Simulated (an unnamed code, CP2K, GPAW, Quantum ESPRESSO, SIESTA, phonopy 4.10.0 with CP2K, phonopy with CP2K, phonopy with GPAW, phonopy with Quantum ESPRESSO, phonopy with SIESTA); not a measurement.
# K3HO (Pm-3m): frozen phonons in the unit cell, part 3 of 3

Aim: the zone-centre modes of K3HO (Pm-3m) from the forces on displaced atoms, in more than one program.

Quantum ESPRESSO 7.5; DFT LDA, plane waves, GBRV ultrasoft pseudopotentials (first level; the others are named where they enter).

So far, highest optical zone-centre mode (no LO-TO term) (cm⁻¹): step 5 (from forces to phonons, Quantum ESPRESSO LDA (own cell)) 293; step 7 (force constants by phonopy, GPAW LDA) 294; step 11 (from forces to phonons, SIESTA LDA DZP (own cell)) 371.

The structure was built from a prototype and need not be the compound's stable phase.

### 13. Displaced cells, CP2K GFN1-xTB

Extended tight binding keeps a minimal basis and fitted matrix elements, to save cost against DFT; its parameters were fitted to molecules.

This step: GFN1-xTB tight binding, periodic (CP2K 2026.2).

forces.py

```python
import os
import numpy as np
from ase.io import read, write
from ase.calculators.cp2k import CP2K
from glob import glob

INP = '''&FORCE_EVAL
 &DFT
  &QS
   METHOD xTB
   EPS_DEFAULT 1E-12
   &XTB
    GFN_TYPE 1
    DO_EWALD T
    CHECK_ATOMIC_CHARGES F
   &END
  &END
  &POISSON
   &EWALD
    EWALD_TYPE SPME
    ALPHA 1.0
    GMAX 75
   &END
  &END
  &KPOINTS
   SCHEME MONKHORST-PACK 6 6 6
   GAMMA_CENTERED T
  &END
  &SCF
   EPS_SCF 1E-6
   SCF_GUESS ATOMIC
   ADDED_MOS 10
   &DIAGONALIZATION
   &END
   &MIXING
    METHOD BROYDEN_MIXING
    ALPHA 0.2
    NBUFFER 10
   &END
   &SMEAR
    METHOD FERMI_DIRAC
    ELECTRONIC_TEMPERATURE 300
   &END
  &END
 &END
&END'''

def calculator(label):
    return CP2K(command='mpirun -n 2 cp2k.psmp -s', label=label, xc=None, basis_set=None, basis_set_file=None, potential_file=None,
                pseudo_potential=None, cutoff=None, max_scf=200, poisson_solver=None, stress_tensor=False, print_level='MEDIUM', inp=INP)

forces = []
for name in sorted(glob('POSCAR-*')):
    atoms = read(name, format='vasp')
    atoms.calc = calculator(name.replace('POSCAR', 'disp'))
    forces.append(atoms.get_forces())
    print(name, 'energy', round(atoms.get_potential_energy(), 6), 'eV  largest force', round(float(abs(forces[-1]).max()), 5), 'eV/A', flush=True)
    atoms.calc.close()
np.save('forces.npy', np.array(forces))
```

POSCAR

```
H  O  K 
 1.0000000000000000
     5.0046809000000012    0.0000000000000000    0.0000000000000000
     0.0000000000000000    5.0046809000000012    0.0000000000000000
     0.0000000000000000    0.0000000000000000    5.0046809000000012
 H   O   K  
   1   1   3
Direct
  0.0000000000000000  0.0000000000000000  0.0000000000000000
  0.5000000000000000  0.5000000000000000  0.5000000000000000
  0.5000000000000000  0.5000000000000000  0.0000000000000000
  0.5000000000000000  0.0000000000000000  0.5000000000000000
  0.0000000000000000  0.5000000000000000  0.5000000000000000
```

displace.py

```python
import phonopy
from phonopy.interface.calculator import read_crystal_structure, write_supercells_with_displacements

cell, info = read_crystal_structure('POSCAR', interface_mode='vasp')
ph = phonopy.Phonopy(cell, supercell_matrix=[1, 1, 1], primitive_matrix='P')
ph.generate_displacements(distance=0.03)
write_supercells_with_displacements('vasp', ph.supercell, ph.supercells_with_displacements)
ph.save('phonopy_disp.yaml')
print(len(ph.supercells_with_displacements), 'displaced supercells of', len(ph.supercell), 'atoms')
```

The run is started by

```bash
> python displace.py
> python forces.py
```

The program printed:

```text
POSCAR-001 energy -165.633163 eV  largest force 0.03458 eV/A
POSCAR-002 energy -165.633487 eV  largest force 0.05744 eV/A
POSCAR-003 energy -165.630791 eV  largest force 0.13262 eV/A
```

Numbers from this step:

```
net force left over, by displaced cell : 0, 0, 0 eV/Å
```

The largest force components lie between 0.035 and 0.13 eV/Å.

### 14. From forces to phonons, CP2K GFN1-xTB

phonons.py

```python
import numpy as np
import phonopy

ph = phonopy.load('phonopy_disp.yaml', produce_fc=False, is_nac=False)
f = np.load('forces.npy')
ph.forces = f - f.mean(axis=1, keepdims=True)
ph.produce_force_constants()
ph.symmetrize_force_constants()
ph.run_qpoints([[0, 0, 0]])
print('THz', np.round(ph.qpoints.frequencies[0], 3))
ph.set_irreps([0, 0, 0], degeneracy_tolerance=0.05)
ph.show_irreps()
```

The run is started by

```bash
> python phonons.py
```

The program printed:

```text
THz [-16.864 -16.864 -16.864  -5.467  -5.467  -5.467  -0.      0.      0.
   2.857   2.857   2.857   7.531   7.531   7.531]

-------------------------------
  Irreducible representations
-------------------------------
q-point: [0. 0. 0.]
Point group: m-3m
Point group at q-point: m-3m

Original rotation matrices:

     1         2         3         4         5         6
 --------  --------  --------  --------  --------  --------
  1  0  0  -1  0  0   0 -1  0   0  1  0  -1  0  0   1  0  0
  0  1  0   0 -1  0   1  0  0  -1  0  0   0 -1  0   0  1  0
  0  0  1   0  0 -1   0  0  1   0  0 -1   0  0  1   0  0 -1

     7         8         9        10        11        12
 --------  --------  --------  --------  --------  --------
[...]
13        14        15        16        17        18
 --------  --------  --------  --------  --------  --------
[...]
37        38        39        40        41        42
[...]
43        44        45        46        47        48
[...]
Transformation matrix:

 1.000  0.000  0.000
[...]
C2        sgd       C3        S6        C4        S4
[...]
C3        S6        C2        sgd       C3        S6
[...]
C4        S4        C3        S6        C4        S4
[...]
C3        S6        C2        sgd       C3        S6
 --------  --------  --------  --------  --------  --------
[...]
C2        sgd       C3        S6        C4        S4
 --------  --------  --------  --------  --------  --------
[...]
0  0 -1   0  0  1   0  0 -1   0  0  1   0  0 -1   0  0  1
  0 -1  0   0  1  0  -1  0  0   1  0  0   0  1  0   0 -1  0

Character table:

  1 ( -16.864): T1u
    ( 3,   0.0) ( 3, 180.0) ( 1,   0.0) ( 1, 180.0) ( 1, 180.0) ( 1,   0.0)
    ( 1,   0.0) ( 1, 180.0) ( 1, 180.0) ( 1,   0.0) ( 1, 180.0) ( 1,   0.0)
    ( 1, 180.0) ( 1,   0.0) ( 1, 180.0) ( 1,   0.0) ( 0,   0.0) ( 0,   0.0)
[...]
4 (  -5.467): T1u
[...]
7 (  -0.000): T1u
[...]
10 (   2.857): T2u
[...]
13 (   7.531): T1u
[...]
( 0,   0.0) ( 0,   0.0) ( 1, 180.0) ( 1,   0.0) ( 0,   0.0) ( 0,   0.0)
    ( 1, 180.0) ( 1,   0.0) ( 0,   0.0) ( 0,   0.0) ( 1,   0.0) ( 1, 180.0)
```

Numbers from this step:

- highest optical zone-centre mode (no LO-TO term): 251.2 cm⁻¹
- lowest optical zone-centre mode: -562.5 cm⁻¹

No LO-TO term; unit eigenvectors of the mass-weighted matrix. Modes at Γ, with each element's share of the kinetic energy (negative means imaginary):

```tsv
mode	frequency (cm⁻¹)	symmetry	H %	O %	K %
1	-562.5	T1u	98	1	0
2	-562.5	T1u	98	1	0
3	-562.5	T1u	98	1	0
4	-182.3	T1u	1	86	13
5	-182.3	T1u	1	86	13
6	-182.3	T1u	1	86	13
7	0.0	T1u	1	12	87
8	0.0	T1u	1	12	87
9	0.0	T1u	1	12	87
10	95.3	T2u	0	0	100
11	95.3	T2u	0	0	100
12	95.3	T2u	0	0	100
13	251.2	T1u	0	1	99
14	251.2	T1u	0	1	99
15	251.2	T1u	0	1	99
```

Displacements in mode 2 (-562.5 cm⁻¹), the largest set to 1:
```
H1   0.00 -0.05  1.00
O2   0.00  0.00 -0.03
K3   0.00  0.00  0.00
K4   0.00  0.00 -0.01
K5   0.00  0.00 -0.01
```

Displacements in mode 15 (251.2 cm⁻¹), the largest set to 1:
```
H1   0.00 -0.16 -0.29
O2   0.00 -0.10 -0.18
K3   0.00 -0.25  1.00
K4   0.00  0.56 -0.46
K5   0.00 -0.25 -0.46
```

The highest optical mode goes from 293 cm⁻¹ in the first level to 251 cm⁻¹ in the same cell, which was relaxed with LDA and not with GFN1-xTB.

### 15. The two compared: Quantum ESPRESSO LDA GBRV ultrasoft 45 (own cell) and CP2K GFN1-xTB

Numbers from this step:

```
root-mean-square difference : 284.9 cm⁻¹
largest difference          : 395.9 cm⁻¹
```

Optical modes, paired by symmetry label. Frequencies side by side, by row:

```tsv
q (reciprocal lattice)	mode	Quantum ESPRESSO LDA GBRV ultrasoft 45 (own cell) (cm⁻¹)	CP2K GFN1-xTB (cm⁻¹)
0 0 0	1	-166.6	-562.5
0 0 0	2	-166.6	-562.5
0 0 0	3	-166.6	-562.5
0 0 0	4	-34.16	95.31
0 0 0	5	-34.16	95.31
0 0 0	6	-34.16	95.31
0 0 0	10	204.1	-182.3
0 0 0	11	204.1	-182.3
0 0 0	12	204.1	-182.3
0 0 0	13	292.9	251.2
0 0 0	14	292.9	251.2
0 0 0	15	292.9	251.2
```

The largest difference on the solved modes is 395.9 cm⁻¹, 135 % of the first level's highest frequency, on a mode that goes from 167i to 563i cm⁻¹.

### 16. The ladder

Results are set side by side.

Optical modes at the zone centre, no LO-TO term. Levels:

```tsv
level	volume (Å³/atom)	highest (cm⁻¹)	median (cm⁻¹)	lowest optical (cm⁻¹)	imaginary modes
Quantum ESPRESSO LDA GBRV ultrasoft 45 (own cell)	25.07	292.9	85	-166.6	6
GPAW LDA 650	25.07	293.9	85.5	-168.5	6
SIESTA LDA DZP (own cell)	25.15	371.4	74.8	-168.3	6
CP2K GFN1-xTB	25.07	251.2	-43.5	-562.5	6
```

The highest mode spans 251.2 to 371.4 cm⁻¹ over the rows.

### 17. Results

```yaml
space_group_after_relaxation: Pm-3m
highest_and_lowest_optical_mode_quantum_espresso_lda_gbrv_ultrasoft_45_own_cell: 293 and -167 cm⁻¹
highest_and_lowest_optical_mode_gpaw_lda_650: 294 and -168 cm⁻¹
highest_and_lowest_optical_mode_siesta_lda_dzp_own_cell: 371 and -168 cm⁻¹
highest_and_lowest_optical_mode_cp2k_gfn1_xtb: 251 and -562 cm⁻¹
highest_optical_zone_centre_mode_no_lo_to_term_first_level: 292.9 cm⁻¹
```

What this shows: With Quantum ESPRESSO LDA the optical modes of K3HO at the zone centre run from 167i to 293 cm⁻¹, so the structure is a saddle point at this level. Without the LO-TO term the highest polar mode is the transverse one. In the first level's cell, GPAW LDA 650 misses Quantum ESPRESSO LDA GBRV ultrasoft 45 by 0.46 %, and CP2K GFN1-xTB, the farthest, misses it by 97 % of its highest frequency (root mean square). Each in its own relaxed cell, SIESTA LDA DZP misses Quantum ESPRESSO LDA GBRV ultrasoft 45 by 15 % of its highest frequency (root mean square). Of the further levels GPAW LDA 650 and SIESTA LDA DZP (own cell) stand closest, 15 % apart by the same measure. Imaginary modes count as negative numbers here; near zero a small change of the force constants moves a frequency far, so these shares overstate differences in soft modes and another measure could rank the levels otherwise. Where modes are paired by rank, a crossing of modes can hide larger changes than these shares show. Every level has imaginary modes at the zone centre, so this structure is a saddle point. No LO-TO term was added to the displaced-cell results, so polar modes near Γ lack their splitting. Fitted and semiempirical models are trusted only near the systems that they were fitted to. These are harmonic frequencies at zero temperature: anharmonic shifts and linewidths and thermal expansion are left out. The unnamed code's run uses PAW files made for PBE under another functional. The structure is a hypothetical one, built on a prototype.

[Host names and launcher messages were left out of these logs when they were recorded.]

[Logs are printed without paths, hosts, clocks, repeated set-up lines and the standing remarks that a program may print on its own settings, such as how far it seeks lower states.]

[Hosts, paths, dates, database ids (printed as entryN), source tags and the programs' standing remarks are cut or masked in the printed files.]
